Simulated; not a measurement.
# A breaking trace: apex to apex contact, between Al (111) faces with pyramids

Aim: conductance and force as the electrodes are drawn apart.

Method: DFT PBE, plane waves, PAW; relaxation of a junction, electrodes held but for their tips, in the first sound run; inputs show where later runs differ.

### Step 1. Starting point

The cell holds 62 atoms: 62 Al. Its edges and angles: a = 8.570 Å, b = 8.570 Å, c = 23.237 Å, α = 90.0°, β = 90.0°, γ = 60.0°. Electrodes: Al (111) 3x3 face with a four-atom pyramid; the apex atoms were set 2.571 Å apart. Regions: lower lead, 31 atoms (31 Al); upper lead, 31 atoms (31 Al). The structure is stacked along c, and the current runs across the ab planes.

### Step 2. Relaxing the junction, displacement 0 Å

The electrodes' tips relax, while 54 atoms stay at the lead's spacing, so that the ends still repeat as a lead.

input.yaml

```yaml
crystal:
  lattice:
    - [8.570134188, 0.0, 0.0]
    - [4.285067094, 7.4219539206, 0.0]
    - [0.0, 0.0, 23.2369467319]
  atoms:
    - { symbol: Al, position: [0.722222222, 0.722222222, 0.0] }
    - { symbol: Al, position: [0.722222222, 0.055555556, 0.0] }
    - { symbol: Al, position: [0.722222222, 0.388888889, 0.0] }
    - { symbol: Al, position: [0.055555556, 0.722222222, 0.0] }
    - { symbol: Al, position: [0.055555556, 0.055555556, 0.0] }
    - { symbol: Al, position: [0.055555556, 0.388888889, 0.0] }
    - { symbol: Al, position: [0.388888889, 0.722222222, 0.0] }
    - { symbol: Al, position: [0.388888889, 0.055555556, 0.0] }
    - { symbol: Al, position: [0.388888889, 0.388888889, 0.0] }
    - { symbol: Al, position: [0.833333333, 0.833333333, 0.100378725] }
    - { symbol: Al, position: [0.833333333, 0.166666667, 0.100378725] }
    - { symbol: Al, position: [0.833333333, 0.5, 0.100378725] }
    - { symbol: Al, position: [0.166666667, 0.833333333, 0.100378725] }
    - { symbol: Al, position: [0.166666667, 0.166666667, 0.100378725] }
    - { symbol: Al, position: [0.166666667, 0.5, 0.100378725] }
    - { symbol: Al, position: [0.5, 0.833333333, 0.100378725] }
    - { symbol: Al, position: [0.5, 0.166666667, 0.100378725] }
    - { symbol: Al, position: [0.5, 0.5, 0.100378725] }
    - { symbol: Al, position: [0.944444444, 0.944444444, 0.20075745] }
    - { symbol: Al, position: [0.944444444, 0.277777778, 0.20075745] }
    - { symbol: Al, position: [0.944444444, 0.611111111, 0.20075745] }
    - { symbol: Al, position: [0.277777778, 0.944444444, 0.20075745] }
    - { symbol: Al, position: [0.277777778, 0.277777778, 0.20075745] }
    - { symbol: Al, position: [0.277777778, 0.611111111, 0.20075745] }
    - { symbol: Al, position: [0.611111111, 0.944444444, 0.20075745] }
    - { symbol: Al, position: [0.611111111, 0.277777778, 0.20075745] }
    - { symbol: Al, position: [0.611111111, 0.611111111, 0.20075745] }
    - { symbol: Al, position: [0.388888889, 0.388888889, 0.301136175] }
    - { symbol: Al, position: [0.722222222, 0.388888889, 0.301136175] }
    - { symbol: Al, position: [0.388888889, 0.722222222, 0.301136175] }
    - { symbol: Al, position: [0.5, 0.5, 0.39448839] }
    - { symbol: Al, position: [0.5, 0.5, 0.505132885] }
    - { symbol: Al, position: [0.611111111, 0.611111111, 0.5984851] }
    - { symbol: Al, position: [0.277777778, 0.611111111, 0.5984851] }
    - { symbol: Al, position: [0.611111111, 0.277777778, 0.5984851] }
    - { symbol: Al, position: [0.388888889, 0.388888889, 0.698863825] }
    - { symbol: Al, position: [0.388888889, 0.722222222, 0.698863825] }
    - { symbol: Al, position: [0.388888889, 0.055555556, 0.698863825] }
    - { symbol: Al, position: [0.722222222, 0.388888889, 0.698863825] }
    - { symbol: Al, position: [0.722222222, 0.722222222, 0.698863825] }
    - { symbol: Al, position: [0.722222222, 0.055555556, 0.698863825] }
    - { symbol: Al, position: [0.055555556, 0.388888889, 0.698863825] }
    - { symbol: Al, position: [0.055555556, 0.722222222, 0.698863825] }
    - { symbol: Al, position: [0.055555556, 0.055555556, 0.698863825] }
    - { symbol: Al, position: [0.5, 0.5, 0.79924255] }
    - { symbol: Al, position: [0.5, 0.833333333, 0.79924255] }
    - { symbol: Al, position: [0.5, 0.166666667, 0.79924255] }
    - { symbol: Al, position: [0.833333333, 0.5, 0.79924255] }
    - { symbol: Al, position: [0.833333333, 0.833333333, 0.79924255] }
    - { symbol: Al, position: [0.833333333, 0.166666667, 0.79924255] }
    - { symbol: Al, position: [0.166666667, 0.5, 0.79924255] }
    - { symbol: Al, position: [0.166666667, 0.833333333, 0.79924255] }
    - { symbol: Al, position: [0.166666667, 0.166666667, 0.79924255] }
    - { symbol: Al, position: [0.611111111, 0.611111111, 0.899621275] }
    - { symbol: Al, position: [0.611111111, 0.944444444, 0.899621275] }
    - { symbol: Al, position: [0.611111111, 0.277777778, 0.899621275] }
    - { symbol: Al, position: [0.944444444, 0.611111111, 0.899621275] }
    - { symbol: Al, position: [0.944444444, 0.944444444, 0.899621275] }
    - { symbol: Al, position: [0.944444444, 0.277777778, 0.899621275] }
    - { symbol: Al, position: [0.277777778, 0.611111111, 0.899621275] }
    - { symbol: Al, position: [0.277777778, 0.944444444, 0.899621275] }
    - { symbol: Al, position: [0.277777778, 0.277777778, 0.899621275] }
kpoints:
  mp_grid: { grid: [2, 2, 1] }
scf:
  occupations: { method: fermi_dirac, width: 0.1 }
hamiltonian:
  xc: pbe
relax:
  constraints:
    - { sites: [0, 1, 2, 3, 4, 5, 6, 7, 8, 9, 10, 11, 12, 13, 14, 15, 16, 17, 18, 19, 20, 21, 22, 23, 24, 25, 26, 35, 36, 37, 38, 39, 40, 41, 42, 43, 44, 45, 46, 47, 48, 49, 50, 51, 52, 53, 54, 55, 56, 57, 58, 59, 60, 61] }
  f_tol: 0.05
  max_steps: 45
```

Launch:

```
dft run input.yaml --threads 16 --pin off --max-ram 61440MiB --backend cuda --events-out ev --progress --plain --runs-dir out --max-vram 78GiB
```

Numbers of over 12 decimals in the logs are rounded to 6 here.

What it wrote:

```text
Engine: dft, aarch64-unknown-linux-gnu
Pseudopotentials: kind: paw
Pseudopotential: Al, paw, valence charge 3, recommended cutoff 420 eV (normal), Al.paw
Functional definition: PBE
  parameter kappa = 0.804
  parameter beta = 0.066725
  exchange = pbe_x(kappa = kappa, mu = beta*pi^2/3)
  correlation = pbe_c(beta = beta)
[...]
Crystal: 62 atoms, lattice volume = 1478.036 Å³
Basis set: ecut = 420 eV, 28955 PW (Γ), exchange–correlation on 120×120×320 points (8 copies of the dense FFT grid, shifted against one another)
Bands: 155, of which v1, the nominal top of the filled ones, is band 93 counted from 1 (92 counted from 0)
Symmetry: 12 space group operations
Space group: P-3m1 (ITA 164), of the structure as read, at distance tolerance 1.1e-4 Å
k-points: 2 of 4
Non-local potential: Al, projectors of the file, l = 0: 2, l = 1: 2, l = 2: 1
PAW form: soft (Blöchl's): semilocal exchange-correlation on the pseudo side does not see the compensation charge
PAW one-centre angular grid: Al, 110 points (default); XC on 64 Gauss nodes
Initial density: superposition of atomic densities (neutral atoms: chi_scale 0, normalization atom), corrected by the library's trained network
Initial wavefunctions: pseudopotential atomic-orbital guess
[...]
Functional: x = pbe(κ = 0.804, μ = 0.219515), c = pbe(β = 0.066725)
SCF iter   1: F=—  HF=-33316.225379 eV  |F-HF|=—  |Δ(HF+E_count)|=         —  Δρ=2.20e-3  dr2=3.58e-1  ethr=1.77e-3  ⟨swp⟩=9.0  Hψ=1868  notcnv=0  defer=6
preconditioner: auto → LDOS  [metal: Δε(μ)=0.112 eV  Ē_g=6.299 eV  σ=0.100 eV  W_gap=0.27  n_scr=188 (ndim 8)  ℏωp=13.2 eV  f_vac=0.157  D(μ)=33.71/eV (n_scr^D=212)  β→1.0]
SCF iter   2: F=—  HF=-33316.196259 eV  |F-HF|=—  |Δ(HF+E_count)|=   2.91e-2  Δρ=9.02e-4  dr2=8.54e-2  ethr=1.93e-4  ⟨swp⟩=3.5  Hψ=542  notcnv=0  defer=13
[...]
SCF iter   6: F=-33316.190950 eV  HF=-33316.190951 eV  |F-HF|=9.03e-7  |Δ(HF+E_count)|=   3.81e-6  Δρ=9.43e-6  dr2=3.00e-6  ethr=3.13e-8  ⟨swp⟩=4.0  Hψ=882  notcnv=0
SCF 1 converged in 6 iterations: F = -33316.190950 eV  dr2 = 3.00e-6
  greatest PAW one-centre occupation: 0.484 electrons in one spin orbital (limit 2), on the Al atom at site 29 (counted from 0), in its partial waves of l = 0
relax step   1: F+E_penalty+E_count = -33316.19094962 eV  Δ(F+E_penalty+E_count) = +0.000e0 eV  max|allowed force component| = 1.105e0 eV/Å  Δτ_max = 0.0000 Å  (6 SCF iters, dr2 threshold 6.25e-5 eV, accepted)
[...]
iter 1 solved again at ethr=4.81e-4 eV; its pass at ethr=3.10e-3 eV (dr2=8.96e-1 eV) is discarded
SCF iter   1: F=—  HF=-33316.686305 eV  |F-HF|=—  |Δ(HF+E_count)|=         —  Δρ=3.57e-3  dr2=9.12e-1  ethr=4.81e-4  ⟨swp⟩=1.0  Hψ=1316  notcnv=0  defer=20
preconditioner: auto → LDOS  [metal: Δε(μ)=0.148 eV  Ē_g=6.338 eV  σ=0.100 eV  W_gap=0.35  n_scr=188 (ndim 8)  ℏωp=13.2 eV  f_vac=0.167  D(μ)=31.80/eV (n_scr^D=188)  β→1.0]
SCF iter   2: F=—  HF=-33316.550893 eV  |F-HF|=—  |Δ(HF+E_count)|=   1.35e-1  Δρ=1.36e-3  dr2=9.88e-2  ethr=4.81e-4  ⟨swp⟩=2.0  Hψ=455  notcnv=0  defer=20
[...]
SCF iter   6: F=-33316.546663 eV  HF=-33316.546663 eV  |F-HF|=1.05e-7  |Δ(HF+E_count)|=   1.76e-5  Δρ=9.50e-6  dr2=2.57e-6  ethr=4.10e-8  ⟨swp⟩=3.0  Hψ=1159  notcnv=0
SCF 2 converged in 6 iterations: F = -33316.546663 eV  dr2 = 2.57e-6
  greatest PAW one-centre occupation: 0.482 electrons in one spin orbital (limit 2), on the Al atom at site 33 (counted from 0), in its partial waves of l = 0
relax step   2: F+E_penalty+E_count = -33316.54666291 eV  Δ(F+E_penalty+E_count) = -3.557e-1 eV  max|allowed force component| = 4.861e-1 eV/Å  Δτ_max = 0.1855 Å  (6 SCF iters, dr2 threshold 7.63e-5 eV, accepted)
[...]
SCF iter   1: F=—  HF=-33316.611031 eV  |F-HF|=—  |Δ(HF+E_count)|=         —  Δρ=7.99e-4  dr2=4.03e-2  ethr=2.59e-4  ⟨swp⟩=2.0  Hψ=656  notcnv=0  defer=21
[...]
SCF iter   5: F=-33316.603909 eV  HF=-33316.603913 eV  |F-HF|=3.45e-6  |Δ(HF+E_count)|=   5.55e-6  Δρ=7.69e-6  dr2=4.38e-6  ethr=7.94e-9  ⟨swp⟩=4.0  Hψ=906  notcnv=0
SCF 3 converged in 5 iterations: F = -33316.603909 eV  dr2 = 4.38e-6
[...]
relax step   3: F+E_penalty+E_count = -33316.60390928 eV  Δ(F+E_penalty+E_count) = -5.725e-2 eV  max|allowed force component| = 3.371e-2 eV/Å  Δτ_max = 0.0532 Å  (5 SCF iters, dr2 threshold 1.48e-5 eV, accepted)
[...]
SCF 4 converged in 4 iterations: F = -33316.603912 eV  dr2 = 2.26e-8
relax step   4: F+E_penalty+E_count = -33316.60391225 eV  Δ(F+E_penalty+E_count) = -2.972e-6 eV  max|allowed force component| = 3.376e-2 eV/Å  Δτ_max = 0.0000 Å  (4 SCF iters, accepted)
SCF converged after 4 iterations
[...]
- { symbol: Al, position: [0.722222, 0.722222, 0.0] }
    - { symbol: Al, position: [0.722222222, 0.055556, 0.0] }
    - { symbol: Al, position: [0.722222, 0.388889, 0.0] }
    - { symbol: Al, position: [0.055556, 0.722222, 0.0] }
    - { symbol: Al, position: [0.055556, 0.055556, 0.0] }
    - { symbol: Al, position: [0.055556, 0.388889, 0.0] }
    - { symbol: Al, position: [0.388889, 0.722222, 0.0] }
    - { symbol: Al, position: [0.388889, 0.055556, 0.0] }
    - { symbol: Al, position: [0.388889, 0.388889, 0.0] }
    - { symbol: Al, position: [0.833333, 0.833333, 0.100378725] }
    - { symbol: Al, position: [0.833333333, 0.166667, 0.100378725] }
    - { symbol: Al, position: [0.833333, 0.500000, 0.100378725] }
    - { symbol: Al, position: [0.166667, 0.833333, 0.100378725] }
    - { symbol: Al, position: [0.166667, 0.166667, 0.100378725] }
    - { symbol: Al, position: [0.166667, 0.500000, 0.100378725] }
    - { symbol: Al, position: [0.5, 0.833333, 0.100378725] }
    - { symbol: Al, position: [0.500000, 0.166667, 0.100378725] }
    - { symbol: Al, position: [0.500000, 0.500000, 0.100378725] }
    - { symbol: Al, position: [0.944444, 0.944444, 0.20075745] }
    - { symbol: Al, position: [0.944444, 0.277777778, 0.20075745] }
    - { symbol: Al, position: [0.944444, 0.611111, 0.20075745] }
    - { symbol: Al, position: [0.277778, 0.944444, 0.20075745] }
    - { symbol: Al, position: [0.277778, 0.277777778, 0.20075745] }
    - { symbol: Al, position: [0.277778, 0.611111111, 0.20075745] }
    - { symbol: Al, position: [0.611111, 0.944444, 0.20075745] }
    - { symbol: Al, position: [0.611111111, 0.277777778, 0.20075745] }
    - { symbol: Al, position: [0.611111111, 0.611111111, 0.20075745] }
    - { symbol: Al, position: [0.388501, 0.388501, 0.294478] }
    - { symbol: Al, position: [0.722998, 0.388501, 0.294478] }
    - { symbol: Al, position: [0.388501, 0.722998, 0.294478] }
    - { symbol: Al, position: [0.500000, 0.500000, 0.385956] }
    - { symbol: Al, position: [0.500000, 0.500000, 0.513665] }
    - { symbol: Al, position: [0.611499, 0.611499, 0.605143] }
    - { symbol: Al, position: [0.277002, 0.611499, 0.605143] }
    - { symbol: Al, position: [0.611499, 0.277002, 0.605143] }
    - { symbol: Al, position: [0.388889, 0.388889, 0.698864] }
    - { symbol: Al, position: [0.388889, 0.722222, 0.698864] }
    - { symbol: Al, position: [0.388889, 0.055556, 0.698864] }
    - { symbol: Al, position: [0.722222, 0.388889, 0.698864] }
    - { symbol: Al, position: [0.722222, 0.722222, 0.698864] }
[...]
- { symbol: Al, position: [0.166667, 0.500000, 0.799243] }
    - { symbol: Al, position: [0.166667, 0.833333, 0.799243] }
    - { symbol: Al, position: [0.166667, 0.166667, 0.799243] }
    - { symbol: Al, position: [0.611111111, 0.611111111, 0.899621] }
    - { symbol: Al, position: [0.611111, 0.944444, 0.899621] }
    - { symbol: Al, position: [0.611111111, 0.277777778, 0.899621] }
    - { symbol: Al, position: [0.944444, 0.611111, 0.899621] }
    - { symbol: Al, position: [0.944444, 0.944444, 0.899621] }
    - { symbol: Al, position: [0.944444, 0.277777778, 0.899621] }
    - { symbol: Al, position: [0.277778, 0.611111111, 0.899621] }
    - { symbol: Al, position: [0.277778, 0.944444, 0.899621] }
    - { symbol: Al, position: [0.277778, 0.277777778, 0.899621] }
```

Wall time 1.8 s (1 × NVIDIA GB200 with 16 threads of Arm Neoverse V2, shared host); peak memory 1.3 GiB.

Step by step:

```
step  energy less that of the first step (eV)  largest force component (eV/Å)
   1                                   0.0000                          1.1047
   2                                  -0.3557                          0.4861
   3                                  -0.4130                          0.0337
   4                                  -0.4130                          0.0338
```

Forces are held to the 12 operations that the run works with; a distortion that breaks them can't arise in this run.

The atoms that moved most (Å):

```
atom      dx      dy      dz  length
Al31   0.000   0.000  -0.198   0.198
Al32   0.000   0.000   0.198   0.198
Al34  -0.005   0.003   0.155   0.155
Al33   0.005   0.003   0.155   0.155
Al35   0.000  -0.006   0.155   0.155
Al28  -0.005  -0.003  -0.155   0.155
Al29   0.005  -0.003  -0.155   0.155
Al30   0.000   0.006  -0.155   0.155
```

This step gave:

* energy at zero smearing: -33316.0949 eV

The largest force component on a free atom ends at 0.034 eV/Å, under the limit of 0.05. The apex atoms end 2.97 Å apart.

(Part 1 of 8 ends here.)

[Logs are printed without paths, hosts, clocks, repeated set-up lines and the standing remarks that a program may print on its own settings, such as how far it seeks lower states.]

[Hosts, paths, dates, database ids (printed as entryN), source tags and the programs' standing remarks are cut or masked in the printed files.]
